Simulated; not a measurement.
# The potential step between two gates: Cl-GaAs-Cl chair bilayer, AA

Two oppositely charged gates put a neutral stack in a displacement field D. The voltage between them is D/ε₀ times an electrical distance, shorter than the real one because the stack screens.

**Method.** Plane waves with PAW datasets (the program's set soft_2), PBEsol-D3(BJ); isolated slab, charged sheets 5 Å from the outer atoms behind model barriers, atoms held. Voltages count from the uncharged case.

| run | D/ε₀ (V/nm) | step in an electron's potential, upper less lower gate (eV) |
| --- | --- | --- |
| run 1 | −3.619 | −3.979 |
| run 2 | −1.810 | −1.969 |
| run 3 | 0.000 | 0.000 |
| run 4 | 1.810 | 1.890 |
| run 5 | 3.619 | 3.699 |
| run 6 | 5.428 | ? |

**Question.** What value belongs in the row marked “?”, and how far can the other rows tell?

A least-squares line through the 5 rows shown has slope 1.0618 and intercept −0.0718; no row lies more than 0.072 eV off it. The size of the slope, 1.062 nm, is the electrical distance; the sheets are 2.265 nm apart, and screening reaches beyond the outer atoms. At 5.428 it gives 1.0618 × 5.428 + (−0.0718) = 5.692 eV, beyond the rows fitted. Rounding and scatter of the rows alone allow about ±0.108 eV there.

The run itself gives 5.510 eV: a miss of −0.182 eV, or 3.3 % of the value. Screening changes with the field.

**Limits.** The gates are model sheets, not atoms.

Wall times in the study that this comes from, which may hold more runs than are used here (PBEsol-D3(BJ), GaAsCl2, 8 atoms, cutoff 420 eV), all on 4 threads of Arm Neoverse V1, shared host:

| run | k-mesh | runs | wall time |
| --- | --- | --- | --- |
| cell relaxation | 12×12×1 | 1 | 3.5 min |
| SCF, bands and DOS | 24×24×1 | 3 | 2.8 to 3.1 min each |
| SCF and bands | 24×24×1 | 3 | 2.8 to 3 min each |
